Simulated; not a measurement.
# Calculated records

```
Lattice dynamics of NaNF6 (built on the sites of a database entry of NaSbF6)
1.0
     0.00000    3.88832    3.88832
     3.88832    0.00000    3.88832
     3.88832    3.88832    0.00000
Na N F
1 1 6
Direct
  0.50000 0.50000 0.50000
  0.00000 0.00000 0.00000
  0.80014 0.19986 0.19986
  0.19986 0.80014 0.19986
  0.19986 0.80014 0.80014
  0.80014 0.19986 0.80014
  0.19986 0.19986 0.80014
  0.80014 0.80014 0.19986
# method: DFT PBEsol, scalar-relativistic, plane waves, PAW
# program: unnamed code
# settings of one run: cutoff 420 eV, 6×6×6 k-mesh, 2×2×2 q-mesh, fixed occupations
# cost: 2 runs, 1.7 min in all on 8 threads of Arm Neoverse V2, shared host (the runs of this entry)
# notes: The structure was built from a prototype and need not be the compound’s stable phase. The program’s warnings: phonon interpolation lacks quadrupole term and vibrations at or below zero. The program warns that the interpolation holds no quadrupole term, so branches close to Γ can be off in this crystal. The starting cell was built on a prototype and not taken from a measurement, so the phase need not exist. With the macroscopic field of the longitudinal modes the top of the zone-centre spectrum lies at 783 cm⁻¹, against 691 cm⁻¹ without it. These are harmonic frequencies at zero temperature: [rest of the remark cut]
# space group (within 0.01 Å): Fm-3m
# volume per atom: 14.7 Å³
# gap on the k-mesh: 1.88 eV
# highest optical mode at the zone centre (no LO-TO term): 691 cm⁻¹
# top of the zone-centre spectrum with the field: 783 cm⁻¹
# lowest optical zone-centre mode: -69.9 cm⁻¹
# mean high-frequency dielectric constant: 1.93
# largest Born charge (third of the trace): 3.35 e
# lowest mode on the q mesh (acoustic modes at Γ apart): -69.9 cm⁻¹
# highest frequency on the path or at a solved wavevector: 784 cm⁻¹
# imaginary modes on the 2×2×2 q mesh: yes
```

[Logs are printed without paths, hosts, clocks, repeated set-up lines and the standing remarks that a program may print on its own settings, such as how far it seeks lower states.]

[Hosts, paths, dates, database ids (printed as entryN), source tags and the programs' standing remarks are cut or masked in the printed files.]
